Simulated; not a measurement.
## Current across vacuum gaps: Ir(111) / 4.0 Å vacuum / Ir(111) and others

The current across several gaps between the same faces, first Ir(111) / 4.0 Å vacuum / Ir(111).

Main program and level: unnamed code; plane-wave DFT, PBE, PAW files; density and current solved under bias between two reservoirs (Landauer), atoms on ideal sites; PAW set soft_1.

### Step 1. The structure

The cell holds 22 atoms: 22 Ir. Cell: a = 2.715 Å, b = 2.715 Å, c = 62.334 Å, α = 90.0°, β = 90.0°, γ = 120.0°. It derives from Ir. Regions: left lead, 11 atoms (11 Ir); right lead, 11 atoms (11 Ir). Vacuum lies along c.

### Step 2. The sweep at 4.0 Å

The density is solved on a 8×8 mesh with one point along the slab's normal, since vacuum closes the cell; the transmission takes a finer 18×18 mesh, because tunnelling weighs small parts of the zone. The current is taken at 300 K, and the energy step of 0.036 eV resolves that Fermi function; the density is filled with the wider smearing of 0.1 eV, which the coarser mesh needs. The outer part of each lead acts as a reservoir.

The input, input.yaml:

```yaml
crystal:
  lattice:
    - [2.7148657757, 0.0, 0.0]
    - [-1.3574328878, 2.3511427296, 0.0]
    - [0.0, 0.0, 62.3335724705]
  atoms:
    - { symbol: Ir, position: [0.0, 0.0, 0.1122990344] }
    - { symbol: Ir, position: [0.3333333333, 0.6666666667, 0.1478605871] }
    - { symbol: Ir, position: [0.6666666667, 0.3333333333, 0.1834221399] }
    - { symbol: Ir, position: [0.0, 0.0, 0.2189836926] }
    - { symbol: Ir, position: [0.3333333333, 0.6666666667, 0.2545452453] }
    - { symbol: Ir, position: [0.6666666667, 0.3333333333, 0.290106798] }
    - { symbol: Ir, position: [0.0, 0.0, 0.3256683507] }
    - { symbol: Ir, position: [0.3333333333, 0.6666666667, 0.3612299034] }
    - { symbol: Ir, position: [0.6666666667, 0.3333333333, 0.3967914562] }
    - { symbol: Ir, position: [0.0, 0.0, 0.4323530089] }
    - { symbol: Ir, position: [0.3333333333, 0.6666666667, 0.4679145616] }
    - { symbol: Ir, position: [0.0, 0.0, 0.5320854384] }
    - { symbol: Ir, position: [0.3333333333, 0.6666666667, 0.5676469911] }
    - { symbol: Ir, position: [0.6666666667, 0.3333333333, 0.6032085438] }
    - { symbol: Ir, position: [0.0, 0.0, 0.6387700966] }
    - { symbol: Ir, position: [0.3333333333, 0.6666666667, 0.6743316493] }
    - { symbol: Ir, position: [0.6666666667, 0.3333333333, 0.709893202] }
    - { symbol: Ir, position: [0.0, 0.0, 0.7454547547] }
    - { symbol: Ir, position: [0.3333333333, 0.6666666667, 0.7810163074] }
    - { symbol: Ir, position: [0.6666666667, 0.3333333333, 0.8165778601] }
    - { symbol: Ir, position: [0.0, 0.0, 0.8521394129] }
    - { symbol: Ir, position: [0.3333333333, 0.6666666667, 0.8877009656] }
kpoints:
  mp_grid: { grid: [8, 8, 1] }
hamiltonian:
  xc: pbe
  pseudopotentials: { kind: paw, paw: { folder: soft_1 } }
scf:
  occupations: { method: fermi_dirac, width: 0.1 }
  max_iter: 80
output:
  current_voltage:
    leads: [[4, 5], [15, 16]]
    bias: [0.4, 0.8]
    kmesh: [18, 18]
    de: 0.036
    electrode_ends: [10, 11]
  write_potential: true
  write_density: true
  volumetric_format: npy
  elf: true
```

On the command line:

```bash
$ dft run input.yaml --threads 4 --pin off --max-ram 15360MiB --backend cpu --events-out ev --progress --plain --runs-dir out
```

Numbers of over 12 decimals in the logs are rounded to 6 here.

What it wrote:

```text
Engine: dft, x86_64-unknown-linux-gnu
Pseudopotentials: kind: paw
Pseudopotential: Ir, paw, valence charge 17, recommended cutoff 420 eV (normal), soft_1/Ir.paw
Functional definition: PBE
  parameter kappa = 0.804
  parameter beta = 0.066725
  exchange = pbe_x(kappa = kappa, mu = beta*pi^2/3)
  correlation = pbe_c(beta = beta)
Crystal: 22 atoms, lattice volume = 397.877 Å³
Basis set: ecut = 420 eV, 7871 PW (Γ)
Bands: 225, of which v1, the nominal top of the filled ones, is band 187 counted from 1 (186 counted from 0)
Symmetry: 12 space group operations
Space group: P-3m1 (ITA 164), of the structure as read, at distance tolerance 7.4e-5 Å
k-points: 10 of 64
Non-local potential: Ir, projectors of the file, l = 0: 3, l = 1: 2, l = 2: 2, l = 3: 1
PAW form: soft (Blöchl's): semilocal exchange-correlation on the pseudo side does not see the compensation charge
PAW one-centre angular grid: Ir, 590 points (default); XC on 64 Gauss nodes
Initial density: superposition of atomic densities (neutral atoms: chi_scale 0, normalization atom)
Initial wavefunctions: pseudopotential atomic-orbital guess
Functional: x = pbe(κ = 0.804, μ = 0.219515), c = pbe(β = 0.066725)
iter 1 solved again at ethr=1.80e-3 eV; its pass at ethr=3.10e-3 eV (dr2=6.73e0 eV) is discarded
SCF iter   1: F=—  HF=-262608.387081 eV  |F-HF|=—  |Δ(HF+E_count)|=         —  Δρ=4.41e-2  dr2=6.76e0  ethr=1.80e-3  ⟨swp⟩=2.4  Hψ=11112  notcnv=0
preconditioner: auto → LDOS  [metal: Δε(μ)=0.012 eV  Ē_g=6.866 eV  σ=0.100 eV  W_gap=0.03  n_scr=94 (ndim 8)  ℏωp=26.2 eV  f_vac=0.185  D(μ)=29.09/eV (n_scr^D=366)  β→1.0]
SCF iter   2: F=—  HF=-262607.743974 eV  |F-HF|=—  |Δ(HF+E_count)|=   6.43e-1  Δρ=2.83e-2  dr2=4.04e0  ethr=1.80e-3  ⟨swp⟩=4.0  Hψ=5850  notcnv=0  defer=11
SCF iter   3: F=—  HF=-262606.514731 eV  |F-HF|=—  |Δ(HF+E_count)|=    1.23e0  Δρ=4.53e-3  dr2=2.20e-1  ethr=1.08e-3  ⟨swp⟩=3.7  Hψ=5085  notcnv=0  defer=74
SCF iter   4: F=—  HF=-262606.489754 eV  |F-HF|=—  |Δ(HF+E_count)|=   2.50e-2  Δρ=1.99e-3  dr2=2.85e-2  ethr=5.88e-5  ⟨swp⟩=2.5  Hψ=4092  notcnv=0  defer=75
SCF iter   5: F=—  HF=-262606.483988 eV  |F-HF|=—  |Δ(HF+E_count)|=   5.77e-3  Δρ=5.25e-4  dr2=5.19e-3  ethr=7.61e-6  ⟨swp⟩=2.9  Hψ=3928  notcnv=0  defer=75
SCF iter   6: F=—  HF=-262606.484197 eV  |F-HF|=—  |Δ(HF+E_count)|=   2.09e-4  Δρ=2.34e-4  dr2=1.01e-3  ethr=1.39e-6  ⟨swp⟩=2.1  Hψ=3197  notcnv=0  defer=75
SCF iter   7: F=—  HF=-262606.484164 eV  |F-HF|=—  |Δ(HF+E_count)|=   3.26e-5  Δρ=8.30e-5  dr2=5.85e-5  ethr=2.71e-7  ⟨swp⟩=2.2  Hψ=3157  notcnv=0  defer=75
SCF iter   8: F=—  HF=-262606.485152 eV  |F-HF|=—  |Δ(HF+E_count)|=   9.88e-4  Δρ=3.89e-5  dr2=1.29e-5  ethr=1.56e-8  ⟨swp⟩=2.1  Hψ=3480  notcnv=0  defer=75
SCF iter   9: F=—  HF=-262606.485154 eV  |F-HF|=—  |Δ(HF+E_count)|=   1.90e-6  Δρ=1.65e-5  dr2=4.48e-6  ethr=3.44e-9  ⟨swp⟩=2.6  Hψ=4181  notcnv=0  defer=75
SCF iter  10: F=—  HF=-262606.485153 eV  |F-HF|=—  |Δ(HF+E_count)|=   2.59e-7  Δρ=5.88e-6  dr2=2.13e-7  ethr=1.20e-9  ⟨swp⟩=2.1  Hψ=3105  notcnv=0  defer=75
SCF iter  11: F=-262606.485153 eV  HF=-262606.485153 eV  |F-HF|=2.54e-8  |Δ(HF+E_count)|=   3.32e-9  Δρ=2.00e-6  dr2=3.80e-8  ethr=2.67e-11  ⟨swp⟩=11.4  Hψ=6947  notcnv=0
SCF 1 converged in 11 iterations: F = -262606.485153 eV  dr2 = 3.80e-8
  greatest PAW one-centre occupation: 1.000 electrons in one spin orbital (limit 2), on the Ir atom at site 19 (counted from 0), in its partial waves of l = 0
bias +0 V, iteration  1: dr2 3.30e-2 eV, mean Fermi level 18.9754 eV
bias +0 V, iteration  2: dr2 2.14e-3 eV, mean Fermi level 18.9786 eV
bias +0 V, iteration  3: dr2 5.45e-4 eV, mean Fermi level 18.9774 eV
bias +0 V, iteration  4: dr2 2.73e-5 eV, mean Fermi level 18.9777 eV
bias +0 V, iteration  5: dr2 2.27e-6 eV, mean Fermi level 18.9779 eV
bias +0 V, iteration  6: dr2 5.20e-7 eV, mean Fermi level 18.9779 eV
bias +0 V, iteration  7: dr2 5.04e-8 eV, mean Fermi level 18.9779 eV
bias +0.4 V, iteration  1: dr2 6.20e2 eV, mean Fermi level 18.9717 eV
bias +0.4 V, iteration  2: dr2 1.64e2 eV, mean Fermi level 18.9814 eV
bias +0.4 V, iteration  3: dr2 4.53e-2 eV, mean Fermi level 18.9811 eV
bias +0.4 V, iteration  4: dr2 1.55e-2 eV, mean Fermi level 18.9815 eV
bias +0.4 V, iteration  5: dr2 1.15e-3 eV, mean Fermi level 18.9814 eV
bias +0.4 V, iteration  6: dr2 1.12e-4 eV, mean Fermi level 18.9807 eV
bias +0.4 V, iteration  7: dr2 1.92e-5 eV, mean Fermi level 18.9810 eV
bias +0.4 V, iteration  8: dr2 5.26e-6 eV, mean Fermi level 18.9810 eV
bias +0.4 V, iteration  9: dr2 7.05e-7 eV, mean Fermi level 18.9810 eV
bias +0.4 V, iteration 10: dr2 7.13e-9 eV, mean Fermi level 18.9810 eV
bias +0.8 V, iteration  1: dr2 4.65e-1 eV, mean Fermi level 18.9837 eV
bias +0.8 V, iteration  2: dr2 8.64e-3 eV, mean Fermi level 18.9840 eV
bias +0.8 V, iteration  3: dr2 9.66e-4 eV, mean Fermi level 18.9837 eV
bias +0.8 V, iteration  4: dr2 9.77e-5 eV, mean Fermi level 18.9836 eV
bias +0.8 V, iteration  5: dr2 4.18e-5 eV, mean Fermi level 18.9835 eV
bias +0.8 V, iteration  6: dr2 1.36e-6 eV, mean Fermi level 18.9835 eV
bias +0.8 V, iteration  7: dr2 2.67e-7 eV, mean Fermi level 18.9835 eV
bias +0.8 V, iteration  8: dr2 4.68e-8 eV, mean Fermi level 18.9835 eV
transmission: 137 of 1369 steps passed
transmission: 274 of 1369 steps passed
[...]
transmission: 1406 of 1406 steps passed
WARN: The output density's exchange-correlation potential varies sharply where the density is thin. Do not read a vacuum level from v_tot or v_xc, or from such a field of the output density. On a cell that repeats whose density bears no net charge and no dipole along the vacuum's axis use v_es (v_loc + v_h of the components); under efield.dipole_correction with no amplitude use v_es + v_field, which holds any externa [...]
SCF converged after 11 iterations
Free energy (F): -262606.485153 eV
Harris-Foulkes:  -262606.485153 eV  (|F-HF|=2.54e-8)
Internal energy: -262605.532267 eV  (E = F + TS)
E sigma→0 (E₀):  -262606.008710 eV
Entropy (-TS):   -0.952886 eV (-43.313 meV/atom)
Fermi energy:    18.974887 eV
--- Per-component energies (eV) ---
  E_band       = -4334.280043
  E_kinetic    = 11877.799295
  E_local      = -670437.576549  (includes V_loc(G=0)·N_el)
  E_nonlocal   = 4179.115841
  E_hartree    = 330931.711213
  E_xc         = -5064.122955
  E_vxc        = -5645.507945  (∫ρ·V_xc dr)
  E_paw        = -203833.801579  (= ΣΔE_a)
  E_vpaw       = -6171.493743  (= ΣTr[D̂ρ^β])
  E_aug_tail   = 0.007608  (compensation charges beyond the density's cutoff)
  E_ewald      = 269741.334858
  E_smearing   = -0.952886  (= −TS)
  E_closure    = -0.000000  (closes the sum)
  Σ components = -262606.485153   (vs F -262606.485153, Δ=0.00e0)
--- Band table (eV; the first three rows and the last of 10) ---
  k-point 0: bands = [... 183 lower, 17.7432, 17.7432, 17.7432, 17.7485, 17.7485, 17.7490, 17.7490, 17.9203, ... 34 higher]
  k-point 1: bands = [... 183 lower, 17.4004, 17.4220, 17.5859, 17.6137, 17.6153, 17.6263, 17.8194, 17.8869, ... 34 higher]
  k-point 2: bands = [... 183 lower, 17.6012, 17.7703, 17.8240, 17.8251, 17.9265, 18.0212, 18.0242, 18.2016, ... 34 higher]
  k-point 9: bands = [... 183 lower, 19.1098, 19.3042, 19.3160, 19.3956, 19.3989, 19.4875, 19.4890, 19.6481, ... 34 higher]
--- Current–voltage curve ---
  leads      : [4, 5] from 7.00 to 29.17 and [15, 16] from 33.17 to 55.33 Å, reservoirs outside 21.11 and 41.23
  electrodes : end at 29.17 and 33.17 Å
  density    : 246 bands, filled at a thermal energy of 1.000e-1 eV; current at 300 K
  bias (V)   current (A)   every other point   every other energy   edges, levels   drop (V)   electrons moved   misfit (meV)   iterations
        +0      0.0000e0            0.0000e0             0.0000e0        0.0000e0     +0.000            0.00e0           34.5   7
      +0.4     1.0910e-5           1.0897e-5            1.0911e-5       1.7157e-9     +0.349           6.03e-3           37.6   10
      +0.8     2.0959e-5           2.1926e-5            2.0960e-5       3.9346e-8     +0.714           1.29e-2           40.8   8
  At 0 V the conductance is 3.0293e-5 S, 4.7459e14 S/m².
```

Run time: 3.7 min. Hardware: 4 threads of AMD EPYC 9R14 (Zen 4), shared host; peak memory 3.2 GiB.

This step gave:

| Item | Value |
| --- | --- |
| free energy | -262606.4852 eV |
| energy at zero smearing | -262606.0087 eV |
| Fermi energy | 18.97 eV |
| conductance at 0 V | 4.75e14 S/m² |
| conductance at 0 V per cell | 0.3910 G₀ |
| current at 0.4 V | 1.09e-5 A |
| voltage drop at 0.4 V | 0.3487 V |
| current at 0.8 V | 2.10e-5 A |
| voltage drop at 0.8 V | 0.7143 V |
| cell area | 6.383 Å² |
| I/V at the lowest positive bias, per cell | 0.3520 G₀ |

Cell area 6.383 Å². The current through one cell, I by bias:

```tsv
bias (V)	current through one cell, I (μA)
0.000	0
0.400	10.9
0.800	21.0
```

Curves for up to five of the biases; the window between the two Fermi levels is ±V/2. Table of transmission per spin, zone mean by energy, zero at the mean Fermi level; read off at these points:

```tsv
energy (eV)	0 V	0.4 V	0.8 V
-0.684	-	-	0.337
-0.648	-	-	0.321
-0.612	-	-	0.297
-0.576	-	-	0.272
-0.540	-	-	0.262
-0.504	-	-	0.256
-0.468	-	0.376	0.255
-0.432	-	0.357	0.274
-0.396	-	0.354	0.287
-0.360	-	0.356	0.294
-0.324	-	0.354	0.325
-0.288	0.456	0.355	0.359
-0.252	0.427	0.369	0.380
-0.216	0.374	0.382	0.395
-0.180	0.362	0.400	0.378
-0.144	0.352	0.393	0.377
-0.108	0.345	0.373	0.368
-0.072	0.370	0.355	0.383
-0.036	0.371	0.341	0.383
0.000	0.386	0.329	0.396
0.036	0.419	0.325	0.381
0.072	0.434	0.325	0.339
0.108	0.422	0.349	0.318
0.144	0.433	0.339	0.302
0.180	0.428	0.342	0.286
0.216	0.422	0.358	0.293
0.252	0.410	0.365	0.296
0.288	0.388	0.364	0.293
0.324	-	0.358	0.305
0.360	-	0.364	0.297
0.396	-	0.347	0.314
0.432	-	0.338	0.320
0.468	-	0.306	0.305
0.504	-	-	0.297
0.540	-	-	0.305
0.576	-	-	0.274
0.612	-	-	0.252
0.648	-	-	0.241
0.684	-	-	0.222
```

The open channels of the leads at 0 V, zone mean by energy, zero at the Fermi level:

```tsv
energy (eV)	channels left	channels right
-0.288	1.45	1.45
-0.252	1.45	1.45
-0.216	1.45	1.45
-0.180	1.41	1.41
-0.144	1.41	1.41
-0.108	1.41	1.41
-0.072	1.49	1.49
-0.036	1.52	1.52
0.000	1.56	1.56
0.036	1.65	1.65
0.072	1.69	1.69
0.108	1.65	1.65
0.144	1.73	1.73
0.180	1.80	1.80
0.216	1.84	1.84
0.252	1.78	1.78
0.288	1.71	1.71
```

Table of Hartree potential energy less that at 0 V, planar mean by z:

```tsv
z (Å)	0.4 V (eV)	0.8 V (eV)
0	1.1e-4	-3.4e-4
2	0.0763	0.152
4	0.152	0.303
6	0.203	0.406
8	0.203	0.406
10	0.202	0.404
12	0.199	0.398
14	0.198	0.396
16	0.197	0.394
18	0.194	0.391
20	0.180	0.368
22	0.176	0.358
24	0.170	0.347
26	0.163	0.336
28	0.150	0.316
30	0.135	0.286
32	-0.140	-0.286
34	-0.168	-0.345
36	-0.172	-0.354
38	-0.169	-0.346
40	-0.181	-0.369
42	-0.178	-0.367
44	-0.185	-0.374
46	-0.184	-0.372
48	-0.186	-0.376
50	-0.191	-0.383
52	-0.194	-0.389
54	-0.197	-0.393
56	-0.197	-0.396
58	-0.162	-0.326
60	-0.0886	-0.177
62	-0.0126	-0.0257
```

Electrostatic potential energy in the ca plane at fractional y = 0.667, with atoms of Ir within 0.2 Å of it. With pseudopotentials it is smooth inside the atoms' cores, unlike the true potential.

Ten even steps from '0' (-50 eV) to '9' (24 eV), each cell a mean:
```
45788645789888998645788645789888999999999999
45788645789888998645788655789888999999999999
67898767888656788766888766888755799999999999
88999888887211589888899888897411379999999999
99999999985000279999999999996100168999999999
99999999985000279999999999996100168999999999
88999888886201489888999888897311379999999999
67898767888655788767898866888755789999999999
```
Columns run along c (16.0 Å, from fractional 0.71 to 0.97 of the cell; values clipped at the 3rd and 97th percentile), rows up along a (2.7 Å). Atoms in or near the plane, at fractional coordinates: Ir at (0.78, 0.33), Ir at (0.89, 0.33).

ELF in the ca plane at fractional y = 0.667, with atoms of Ir within 0.2 Å of it. It is the smooth field of the valence electrons, not physical close to the nuclei.

Values, 5 rows by 16 columns, each cell a mean:
```
0.38 0.32 0.42 0.28 0.31 0.28 0.40 0.34 0.34 0.39 0.27 0.33 0.27 0.07 0.01 0.00
0.34 0.29 0.34 0.29 0.38 0.31 0.34 0.31 0.31 0.32 0.31 0.38 0.25 0.07 0.01 0.00
0.27 0.21 0.29 0.32 0.55 0.39 0.30 0.23 0.24 0.29 0.43 0.55 0.26 0.07 0.01 0.00
0.27 0.19 0.30 0.33 0.53 0.40 0.31 0.22 0.23 0.29 0.43 0.53 0.27 0.07 0.01 0.00
0.30 0.27 0.32 0.30 0.46 0.33 0.30 0.28 0.29 0.30 0.35 0.45 0.24 0.07 0.01 0.00
```
Columns run along c (16.0 Å, from fractional 0.71 to 0.97 of the cell), rows up along a (2.7 Å). Atoms in or near the plane, at fractional coordinates: Ir at (0.78, 0.33), Ir at (0.89, 0.33).

Valence density in the ca plane at fractional y = 0.667, with atoms of Ir within 0.2 Å of it. It is the smooth field of the valence electrons, not physical close to the nuclei.

Ten steps, logarithmic in the rise over the least value, from '0' (0.0 e/Å³) to '9' (9.0 e/Å³), each cell a mean:
```
66434566433344333566534566533344321000000000
66434566433344333566534566533344321000000000
55433455434566433455433455433566531000000000
43323343335788643344323344334788742100000000
33222333346999853333222233335899852100000000
33222333346999853333222233335899852100000000
43323343335898743343322344334789742100000000
54333455434566433455433455433566531000000000
```
Columns run along c (16.0 Å, from fractional 0.71 to 0.97 of the cell), rows up along a (2.7 Å). Atoms in or near the plane, at fractional coordinates: Ir at (0.78, 0.33), Ir at (0.89, 0.33).

I/V at 0.4 V is 0.3520 G0 per cell.

By hand: at 0.8 V the transmission averages 0.337 per spin between −V/2 and V/2, so I ≈ G0 T V = 7.748×10⁻⁵ S × 0.337 × 0.8 V = 2.1e-5 A, against 2.1e-5 A from the program's sum.

(Part 1 of 2 ends here.)

[Logs are printed without paths, hosts, clocks, repeated set-up lines and the standing remarks that a program may print on its own settings, such as how far it seeks lower states.]

[Hosts, paths, dates, database ids (printed as entryN), source tags and the programs' standing remarks are cut or masked in the printed files.]
